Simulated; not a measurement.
**Simulated STM of CO2 on Cu(100), top site**

What would an STM show on CO2 on Cu(100), top site at several biases?

Calculated with an electronic-structure code; plane-wave DFT, PBE-D3(BJ), built-in PAW, in the first sound run; inputs show where later runs differ.

## Step 1: Starting point

The cell holds 30 atoms: 27 Cu, 1 C and 2 O. Its edges and angles: a = 7.658 Å, b = 7.658 Å, c = 23.510 Å, α = 90.0°, β = 90.0°, γ = 90.0°. Vacuum lies along c.

## Step 2: Relaxing the slab

The structure is relaxed first, because levels and dipoles at a surface follow the positions of the outer atoms.

The input, input.yaml:

```yaml
crystal:
  lattice:
    - [7.6579664403, 0.0, 0.0]
    - [0.0, 7.6579664403, 0.0]
    - [0.0, 0.0, 23.51]
  atoms:
    - { symbol: Cu, position: [0.0, 0.0, 0.3615482773] }
    - { symbol: Cu, position: [0.0, 0.33333333, 0.3615482773] }
    - { symbol: Cu, position: [0.0, 0.66666667, 0.3615482773] }
    - { symbol: Cu, position: [0.33333333, 0.0, 0.3615482773] }
    - { symbol: Cu, position: [0.33333333, 0.33333333, 0.3615482773] }
    - { symbol: Cu, position: [0.33333333, 0.66666667, 0.3615482773] }
    - { symbol: Cu, position: [0.66666667, 0.0, 0.3615482773] }
    - { symbol: Cu, position: [0.66666667, 0.33333333, 0.3615482773] }
    - { symbol: Cu, position: [0.66666667, 0.66666667, 0.3615482773] }
    - { symbol: Cu, position: [0.16666667, 0.16666667, 0.4383241174] }
    - { symbol: Cu, position: [0.16666667, 0.5, 0.4383241174] }
    - { symbol: Cu, position: [0.16666667, 0.83333333, 0.4383241174] }
    - { symbol: Cu, position: [0.5, 0.16666667, 0.4383241174] }
    - { symbol: Cu, position: [0.5, 0.5, 0.4383241174] }
    - { symbol: Cu, position: [0.5, 0.83333333, 0.4383241174] }
    - { symbol: Cu, position: [0.83333333, 0.16666667, 0.4383241174] }
    - { symbol: Cu, position: [0.83333333, 0.5, 0.4383241174] }
    - { symbol: Cu, position: [0.83333333, 0.83333333, 0.4383241174] }
    - { symbol: Cu, position: [0.0, 0.0, 0.5150999575] }
    - { symbol: Cu, position: [0.0, 0.33333333, 0.5150999575] }
    - { symbol: Cu, position: [0.0, 0.66666667, 0.5150999575] }
    - { symbol: Cu, position: [0.33333333, 0.0, 0.5150999575] }
    - { symbol: Cu, position: [0.33333333, 0.33333333, 0.5150999575] }
    - { symbol: Cu, position: [0.33333333, 0.66666667, 0.5150999575] }
    - { symbol: Cu, position: [0.66666667, 0.0, 0.5150999575] }
    - { symbol: Cu, position: [0.66666667, 0.33333333, 0.5150999575] }
    - { symbol: Cu, position: [0.66666667, 0.66666667, 0.5150999575] }
    - { symbol: C, position: [0.0, 0.0, 0.6384517227] }
    - { symbol: O, position: [0.1332922752, 0.076956331, 0.6384517227] }
    - { symbol: O, position: [0.8667077248, 0.923043669, 0.6384517227] }
kpoints:
  mp_grid: { grid: [4, 4, 1] }
hamiltonian:
  xc: pbe
  dispersion: d3bj
scf:
  occupations: { method: fermi_dirac, width: 0.1 }
  convergence: { dr2_threshold: 1.0e-08 }
efield:
  axis: 3
  dipole_correction: true
  ramp_position: 0.97
  ramp_width: 0.06
relax:
  f_tol: 0.015
  max_steps: 90
  constraints: [{ sites: [0, 1, 2, 3, 4, 5, 6, 7, 8] }]
output:
  write_potential: true
  write_density: true
  volumetric_format: npy
```

Command:

```bash
dft run input.yaml --threads 4 --pin off --max-ram 12288MiB --backend cpu --events-out ev --progress --plain --runs-dir out
```

Numbers of over 12 decimals in the logs are rounded to 6 here.

The log of the run:

```text
Engine: dft, aarch64-unknown-linux-gnu
Pseudopotentials: kind: paw
Pseudopotential: Cu, paw, valence charge 19, recommended cutoff 420 eV (normal), Cu.paw
Pseudopotential: C, paw, valence charge 4, recommended cutoff 420 eV (normal), C.paw
Pseudopotential: O, paw, valence charge 6, recommended cutoff 420 eV (normal), O.paw
Functional definition: PBE
  parameter kappa = 0.804
  parameter beta = 0.066725
  exchange = pbe_x(kappa = kappa, mu = beta*pi^2/3)
  correlation = pbe_c(beta = beta)
Crystal: 30 atoms, lattice volume = 1378.731 Å³
Basis set: ecut = 420 eV, 26971 PW (Γ), exchange–correlation on 108×108×320 points (8 copies of the dense FFT grid, shifted against one another)
Bands: 318, of which v1, the nominal top of the filled ones, is band 265 counted from 1 (264 counted from 0)
Symmetry: 2 space group operations
Space group: P2 (ITA 3), of the structure as read, at distance tolerance 1.1e-4 Å
k-points: 10 of 16
Non-local potential: Cu, projectors of the file, l = 0: 3, l = 1: 2, l = 2: 3, l = 3: 1
Non-local potential: C, projectors of the file, l = 0: 2, l = 1: 2, l = 2: 1
Non-local potential: O, projectors of the file, l = 0: 2, l = 1: 2, l = 2: 1
PAW form: soft (Blöchl's): semilocal exchange-correlation on the pseudo side does not see the compensation charge
PAW one-centre angular grid: Cu, 590 points (default); XC on 64 Gauss nodes
PAW one-centre angular grid: C, 110 points (default); XC on 64 Gauss nodes
PAW one-centre angular grid: O, 110 points (default); XC on 64 Gauss nodes
Initial density: superposition of atomic densities (neutral atoms: chi_scale 0, normalization atom), corrected by the library's trained network
Initial wavefunctions: pseudopotential atomic-orbital guess
Functional: x = pbe(κ = 0.804, μ = 0.219515), c = pbe(β = 0.066725)
SCF iter   1: F=—  HF=-180263.435622 eV  |F-HF|=—  |Δ(HF+E_count)|=         —  Δρ=3.47e-3  dr2=4.30e-1  ethr=1.77e-3  p=-0.055 e·Å  D=-7.24e-3 V/Å  ΔV_dip=0.17 eV  dr2_dipole=1.04e-2  V_vac-E_F(+/−)=4.69/4.51 eV  ⟨swp⟩=8.1  Hψ=14665  notcnv=0  defer=169
efield: sawtooth ramp at fractional position 0.9700 (set: `efield.ramp_position`, or a place that a band, a saddle search or an elastic batch's reference lends), width 0.0600; the density the first Hamiltonian is built on has a dipole p = -0.055 e·Å; the dipole correction subtracts the counter field D = -7.24e-3 V/Å, which shifts the + side's vacuum level by +0.17 eV against the − side's; the planar-averaged density in the ramp window peaks in size at 2.4e-5 e/Å³
preconditioner: auto → LDOS  [metal: Δε(μ)=0.085 eV  Ē_g=7.751 eV  σ=0.100 eV  W_gap=0.20  n_scr=288 (ndim 8)  ℏωp=17.7 eV  f_vac=0.683  D(μ)=10.82/eV (n_scr^D=48)  β→1.0]
SCF iter   2: F=—  HF=-180263.415887 eV  |F-HF|=—  |Δ(HF+E_count)|=   1.97e-2  Δρ=2.59e-3  dr2=1.36e-1  ethr=8.13e-5  p=0.040 e·Å  D=5.29e-3 V/Å  ΔV_dip=-0.12 eV  dr2_dipole=3.68e-5  V_vac-E_F(+/−)=4.50/4.63 eV  ⟨swp⟩=2.8  Hψ=5658  notcnv=0  defer=340
SCF iter   3: F=—  HF=-180263.400320 eV  |F-HF|=—  |Δ(HF+E_count)|=   1.56e-2  Δρ=1.63e-3  dr2=3.04e-2  ethr=2.58e-5  p=0.042 e·Å  D=5.50e-3 V/Å  ΔV_dip=-0.13 eV  dr2_dipole=4.43e-5  V_vac-E_F(+/−)=4.47/4.60 eV  ⟨swp⟩=3.0  Hψ=4637  notcnv=0  defer=340
SCF iter   4: F=—  HF=-180263.394568 eV  |F-HF|=—  |Δ(HF+E_count)|=   5.75e-3  Δρ=4.71e-4  dr2=3.45e-3  ethr=5.75e-6  p=0.045 e·Å  D=5.95e-3 V/Å  ΔV_dip=-0.14 eV  dr2_dipole=5.50e-6  V_vac-E_F(+/−)=4.46/4.60 eV  ⟨swp⟩=3.0  Hψ=4377  notcnv=0  defer=340
SCF iter   5: F=—  HF=-180263.394902 eV  |F-HF|=—  |Δ(HF+E_count)|=   3.34e-4  Δρ=3.73e-4  dr2=1.30e-3  ethr=6.52e-7  p=0.051 e·Å  D=6.75e-3 V/Å  ΔV_dip=-0.16 eV  dr2_dipole=2.49e-8  V_vac-E_F(+/−)=4.46/4.62 eV  ⟨swp⟩=2.2  Hψ=4911  notcnv=0  defer=336
SCF iter   6: F=—  HF=-180263.394763 eV  |F-HF|=—  |Δ(HF+E_count)|=   1.39e-4  Δρ=6.60e-5  dr2=8.74e-5  ethr=2.45e-7  p=0.052 e·Å  D=6.87e-3 V/Å  ΔV_dip=-0.16 eV  dr2_dipole=1.92e-6  V_vac-E_F(+/−)=4.46/4.62 eV  ⟨swp⟩=2.0  Hψ=4400  notcnv=0  defer=336
SCF iter   7: F=—  HF=-180263.394798 eV  |F-HF|=—  |Δ(HF+E_count)|=   3.59e-5  Δρ=7.76e-5  dr2=4.98e-5  ethr=1.65e-8  p=0.052 e·Å  D=6.83e-3 V/Å  ΔV_dip=-0.16 eV  dr2_dipole=4.23e-8  V_vac-E_F(+/−)=4.46/4.62 eV  ⟨swp⟩=3.0  Hψ=6020  notcnv=0  defer=336
SCF iter   8: F=—  HF=-180263.394814 eV  |F-HF|=—  |Δ(HF+E_count)|=   1.60e-5  Δρ=1.79e-5  dr2=4.67e-6  ethr=9.41e-9  p=0.052 e·Å  D=6.83e-3 V/Å  ΔV_dip=-0.16 eV  dr2_dipole=1.12e-8  V_vac-E_F(+/−)=4.46/4.62 eV  ⟨swp⟩=2.0  Hψ=4382  notcnv=0  defer=336
SCF iter   9: F=—  HF=-180263.395376 eV  |F-HF|=—  |Δ(HF+E_count)|=   5.62e-4  Δρ=1.11e-5  dr2=1.35e-6  ethr=8.82e-10  p=0.052 e·Å  D=6.83e-3 V/Å  ΔV_dip=-0.16 eV  dr2_dipole=1.33e-8  V_vac-E_F(+/−)=4.46/4.62 eV  ⟨swp⟩=2.0  Hψ=5090  notcnv=0  defer=332
SCF iter  10: F=—  HF=-180263.395377 eV  |F-HF|=—  |Δ(HF+E_count)|=   9.68e-7  Δρ=7.68e-6  dr2=5.53e-7  ethr=2.55e-10  p=0.052 e·Å  D=6.83e-3 V/Å  ΔV_dip=-0.16 eV  dr2_dipole=1.59e-10  V_vac-E_F(+/−)=4.46/4.62 eV  ⟨swp⟩=2.0  Hψ=5401  notcnv=0  defer=332
SCF iter  11: F=—  HF=-180263.395378 eV  |F-HF|=—  |Δ(HF+E_count)|=   1.31e-6  Δρ=3.10e-6  dr2=8.88e-8  ethr=1.05e-10  p=0.052 e·Å  D=6.84e-3 V/Å  ΔV_dip=-0.16 eV  dr2_dipole=1.54e-9  V_vac-E_F(+/−)=4.46/4.62 eV  ⟨swp⟩=2.0  Hψ=4243  notcnv=0  defer=332
SCF iter  12: F=—  HF=-180263.395380 eV  |F-HF|=—  |Δ(HF+E_count)|=   1.03e-6  Δρ=2.18e-6  dr2=4.02e-8  ethr=1.68e-11  p=0.052 e·Å  D=6.84e-3 V/Å  ΔV_dip=-0.16 eV  dr2_dipole=2.74e-10  V_vac-E_F(+/−)=4.46/4.62 eV  ⟨swp⟩=2.0  Hψ=4418  notcnv=0  defer=332
SCF iter  13: F=-180263.395380 eV  HF=-180263.395380 eV  |F-HF|=4.22e-8  |Δ(HF+E_count)|=   9.33e-8  Δρ=4.32e-7  dr2=2.53e-9  ethr=1.89e-12  p=0.052 e·Å  D=6.84e-3 V/Å  ΔV_dip=-0.16 eV  dr2_dipole=2.34e-10  V_vac-E_F(+/−)=4.46/4.62 eV  ⟨swp⟩=7.4  Hψ=21244  notcnv=0
SCF 1 converged in 13 iterations: F = -180263.395380 eV  dr2 = 2.53e-9
  greatest PAW one-centre occupation: 1.000 electrons in one spin orbital (limit 2), on the Cu atom at site 24 (counted from 0), in its partial waves of l = 0
relax step   1: F+E_penalty+E_count = -180263.39537966 eV  Δ(F+E_penalty+E_count) = +0.000e0 eV  max|allowed force component| = 5.468e-1 eV/Å  Δτ_max = 0.0000 Å  (13 SCF iters, accepted)
Initial density: handed on by an earlier stage of this run
Initial wavefunctions: those handed on with the density
iter 1 solved again at ethr=7.95e-5 eV; its pass at ethr=3.10e-3 eV (dr2=4.21e-1 eV) is discarded
[...]
SCF iter   3: F=—  HF=-180263.545834 eV  |F-HF|=—  |Δ(HF+E_count)|=   5.01e-4  Δρ=3.95e-5  dr2=1.29e-5  ethr=8.19e-9  p=0.020 e·Å  D=2.64e-3 V/Å  ΔV_dip=-0.06 eV  dr2_dipole=3.03e-8  V_vac-E_F(+/−)=4.54/4.60 eV  ⟨swp⟩=3.0  Hψ=4603  notcnv=0  defer=302
SCF iter   4: F=—  HF=-180263.545832 eV  |F-HF|=—  |Δ(HF+E_count)|=   2.10e-6  Δρ=1.03e-5  dr2=7.89e-7  ethr=2.44e-9  p=0.020 e·Å  D=2.63e-3 V/Å  ΔV_dip=-0.06 eV  dr2_dipole=4.66e-9  V_vac-E_F(+/−)=4.54/4.60 eV  ⟨swp⟩=2.0  Hψ=4756  notcnv=0  defer=302
SCF iter   5: F=—  HF=-180263.545832 eV  |F-HF|=—  |Δ(HF+E_count)|=   1.41e-7  Δρ=3.58e-6  dr2=1.05e-7  ethr=1.49e-10  p=0.020 e·Å  D=2.63e-3 V/Å  ΔV_dip=-0.06 eV  dr2_dipole=5.02e-10  V_vac-E_F(+/−)=4.54/4.60 eV  ⟨swp⟩=2.2  Hψ=4433  notcnv=0  defer=302
SCF iter   6: F=-180263.545832 eV  HF=-180263.545832 eV  |F-HF|=7.04e-8  |Δ(HF+E_count)|=   6.66e-8  Δρ=7.47e-7  dr2=5.34e-9  ethr=1.89e-12  p=0.020 e·Å  D=2.63e-3 V/Å  ΔV_dip=-0.06 eV  dr2_dipole=1.35e-10  V_vac-E_F(+/−)=4.54/4.60 eV  ⟨swp⟩=7.8  Hψ=21984  notcnv=0
SCF 5 converged in 6 iterations: F = -180263.545832 eV  dr2 = 5.34e-9
relax step   5: F+E_penalty+E_count = -180263.54583238 eV  Δ(F+E_penalty+E_count) = -1.343e-5 eV  max|allowed force component| = 5.535e-3 eV/Å  Δτ_max = 0.0029 Å  (6 SCF iters, accepted)
NSCF: frozen V_eff on 10 k-points
the search or the solves at the SCF's close seem to have found levels that the self-consistency loop had missed (the run counts 2). By its estimate they hold under 1e-12 electrons; where the run keeps them, the occupations were computed again with them
WARN: The output density's exchange-correlation potential varies sharply where the density is thin. Do not read a vacuum level from v_tot or v_xc, or from such a field of the output density. On a cell that repeats whose density bears no net charge and no dipole along the vacuum's axis use v_es (v_loc + v_h of the components); under efield.dipole_correction with no amplitude use v_es + v_field, which holds any externa [...]
SCF converged after 6 iterations
Free energy (F): -180263.545832 eV
Harris-Foulkes:  -180263.545832 eV  (|F-HF|=7.04e-8)
Internal energy: -180263.198826 eV  (E = F + TS)
E sigma→0 (E₀):  -180263.372329 eV
Entropy (-TS):   -0.347007 eV (-11.567 meV/atom)
Fermi energy:    0.618319 eV
Dipole field:    D = 0.002640 V/Å  (p = 0.020112 e·Å, saw-weighted, corrected)
Work function:   Φ+ = 4.5366 eV   Φ− = 4.5987 eV
Levels:          The Fermi level and band energies are counted from a zero that moves with the ramp; work functions are not
--- Per-component energies (eV) ---
  E_band       = -18033.438031
  E_kinetic    = 8524.854121
  E_local      = -1095712.704904  (includes V_loc(G=0)·N_el)
  E_nonlocal   = 10712.221657
  E_hartree    = 537077.203313
  E_xc         = -2585.116071
  E_vxc        = -3328.574443  (∫ρ·V_xc dr)
  E_paw        = -45371.115046  (= ΣΔE_a)
  E_vpaw       = -12385.494541  (= ΣTr[D̂ρ^β])
  E_aug_tail   = 0.012801  (compensation charges beyond the density's cutoff)
  E_efield     = 0.000027  (sawtooth field / dipole correction)
  E_vefield    = 1.885980  (∫n·V_field dr)
  E_ewald      = 407101.322525
  E_disp       = -9.877249  (pairwise vdW)
  E_smearing   = -0.347007  (= −TS)
  E_closure    = -0.000000  (closes the sum)
  Σ components = -180263.545832   (vs F -180263.545832, Δ=0.00e0)
--- Forces (eV/Å), atoms counted from 1 ---
  atom   1  Cu     0.00000000     0.00000000     0.00646482
  atom   2  Cu     0.00032777     0.00613220    -0.00266122
  atom   3  Cu    -0.00032777    -0.00613220    -0.00266122
  atom   4  Cu     0.00667232     0.00047355     0.00018096
  atom   5  Cu     0.00608187     0.00523816    -0.00356840
  atom   6  Cu     0.00629767    -0.00546435     0.00268100
  atom   7  Cu    -0.00667232    -0.00047355     0.00018096
  atom   8  Cu    -0.00629767     0.00546435     0.00268100
  atom   9  Cu    -0.00608187    -0.00523816    -0.00356840
  atom  10  Cu    -0.00005473    -0.00024805    -0.00035239
  atom  11  Cu    -0.00040469    -0.00013999     0.00017431
  atom  12  Cu    -0.00020678     0.00040437    -0.00050959
  atom  13  Cu    -0.00014220    -0.00060095     0.00044356
  atom  14  Cu     0.00000000     0.00000000    -0.00037569
  atom  15  Cu     0.00014220     0.00060095     0.00044356
  atom  16  Cu     0.00020678    -0.00040437    -0.00050959
  atom  17  Cu     0.00040469     0.00013999     0.00017431
  atom  18  Cu     0.00005473     0.00024805    -0.00035239
  atom  19  Cu     0.00000000     0.00000000     0.00114279
  atom  20  Cu    -0.00006280    -0.00059414     0.00000539
  atom  21  Cu     0.00006280     0.00059414     0.00000539
  atom  22  Cu    -0.00070510    -0.00006394     0.00015849
  atom  23  Cu     0.00015624     0.00026313     0.00005390
  atom  24  Cu    -0.00000169    -0.00009810    -0.00019122
  atom  25  Cu     0.00070510     0.00006394     0.00015849
  atom  26  Cu     0.00000169     0.00009810    -0.00019122
  atom  27  Cu    -0.00015624    -0.00026313     0.00005390
  atom  28  C      0.00000000     0.00000000    -0.00553457
  atom  29  O     -0.00109975    -0.00015810     0.00280907
  atom  30  O      0.00109975     0.00015810     0.00280907
  max |Σ_I F_I| component: 1.45e-4 eV/Å
--- Band table (eV; the first three rows and the last of 10) ---
  k-point 0: bands = [... 261 lower, -0.3697, -0.3691, -0.3668, -0.3634, -0.3049, 1.7427, 1.7519, 1.7538, ... 49 higher]
  k-point 1: bands = [... 261 lower, -0.4794, -0.1515, -0.0491, 0.6909, 0.6919, 0.7890, 0.7939, 1.2707, ... 49 higher]
  k-point 2: bands = [... 261 lower, 0.0748, 0.0819, 0.4248, 0.5147, 0.5249, 0.5320, 0.5381, 2.2151, ... 49 higher]
  k-point 9: bands = [... 261 lower, 0.9939, 0.9961, 1.0439, 1.0518, 1.0521, 1.0531, 1.2283, 1.2374, ... 49 higher]
--- Relaxed structure (5 steps of the walk, 5 accepted, 0 SCFs on fresh bases) ---
  F+E_penalty+E_count = -180263.54583238 eV   max|allowed force component| = 5.535e-3 eV/Å
  atoms:
    - { symbol: Cu, position: [0.0, 0.0, 0.3615482773] }
    - { symbol: Cu, position: [0.0, 0.333333, 0.3615482773] }
    - { symbol: Cu, position: [0.0, 0.66666667, 0.3615482773] }
    - { symbol: Cu, position: [0.333333, 0.0, 0.3615482773] }
    - { symbol: Cu, position: [0.333333, 0.333333, 0.3615482773] }
    - { symbol: Cu, position: [0.333333, 0.66666667, 0.3615482773] }
    - { symbol: Cu, position: [0.66666667, 0.0, 0.3615482773] }
    - { symbol: Cu, position: [0.66666667, 0.333333, 0.3615482773] }
    - { symbol: Cu, position: [0.66666667, 0.66666667, 0.3615482773] }
    - { symbol: Cu, position: [0.167063, 0.167025, 0.436028] }
    - { symbol: Cu, position: [0.166699, 0.499963, 0.436191] }
    - { symbol: Cu, position: [0.167008, 0.833040, 0.436029] }
    - { symbol: Cu, position: [0.499961, 0.166650, 0.436262] }
    - { symbol: Cu, position: [0.5, 0.5, 0.436221] }
    - { symbol: Cu, position: [0.500039, 0.833350, 0.436262] }
    - { symbol: Cu, position: [0.832992, 0.166960, 0.436029] }
    - { symbol: Cu, position: [0.833301, 0.500037, 0.436191] }
    - { symbol: Cu, position: [0.832937, 0.832975, 0.436028] }
    - { symbol: Cu, position: [0.0, 0.0, 0.509612] }
    - { symbol: Cu, position: [-0.000107486, 0.333165, 0.510736] }
    - { symbol: Cu, position: [0.000107486, 0.666835, 0.510736] }
    - { symbol: Cu, position: [0.333099, -0.000103188, 0.510841] }
    - { symbol: Cu, position: [0.333333, 0.333462, 0.510838] }
    - { symbol: Cu, position: [0.333182, 0.666719, 0.510869] }
    - { symbol: Cu, position: [0.666901, 0.000103188, 0.510841] }
    - { symbol: Cu, position: [0.666818, 0.333281, 0.510869] }
    - { symbol: Cu, position: [0.666667, 0.666538, 0.510838] }
    - { symbol: C, position: [0.0, 0.0, 0.648543] }
    - { symbol: O, position: [0.132517, 0.076365, 0.648706] }
    - { symbol: O, position: [0.867483, 0.923635, 0.648706] }
```

Run time: 15 min. Hardware: 4 threads of Arm Neoverse V2, shared host; peak memory 8.6 GiB.

This run has no spin polarisation although its electron count is odd.

Relaxation path:

```csv
step,energy less that of the first step (eV),largest force component (eV/Å)
1,0.0000,0.5468
2,-0.1109,0.2071
3,-0.1500,0.1462
4,-0.1504,0.0160
5,-0.1505,0.0055
```

The run keeps the 2 symmetry operations that it works with, so distortions that break them were not tested.

The atoms that moved most (Å):

```csv
atom,dx,dy,dz,length
O30,0.006,0.005,0.241,0.241
O29,-0.006,-0.005,0.241,0.241
C28,0.000,0.000,0.237,0.237
Cu19,0.000,0.000,-0.129,0.129
Cu20,-0.001,-0.001,-0.103,0.103
Cu21,0.001,0.001,-0.103,0.103
Cu23,0.000,0.001,-0.100,0.100
Cu27,0.000,-0.001,-0.100,0.100
```

Numbers from this step:

```yaml
energy_at_zero_smearing: -180263.3723 eV
work_function_upper_face: 4.537 eV
work_function_lower_face: 4.599 eV
dipole_along_the_normal: 0.02011 e·Å
step_between_the_vacuum_levels: -0.06208 eV
```

The relaxation took 5 steps and lowered the energy by 0.15 eV; the largest force on the free atoms ends at 0.0055 eV/Å.

The work function of the upper face is 4.54 eV.

[end of part 1 of 3]

[Logs are printed without paths, hosts, clocks, repeated set-up lines and the standing remarks that a program may print on its own settings, such as how far it seeks lower states.]

[Hosts, paths, dates, database ids (printed as entryN), source tags and the programs' standing remarks are cut or masked in the printed files.]
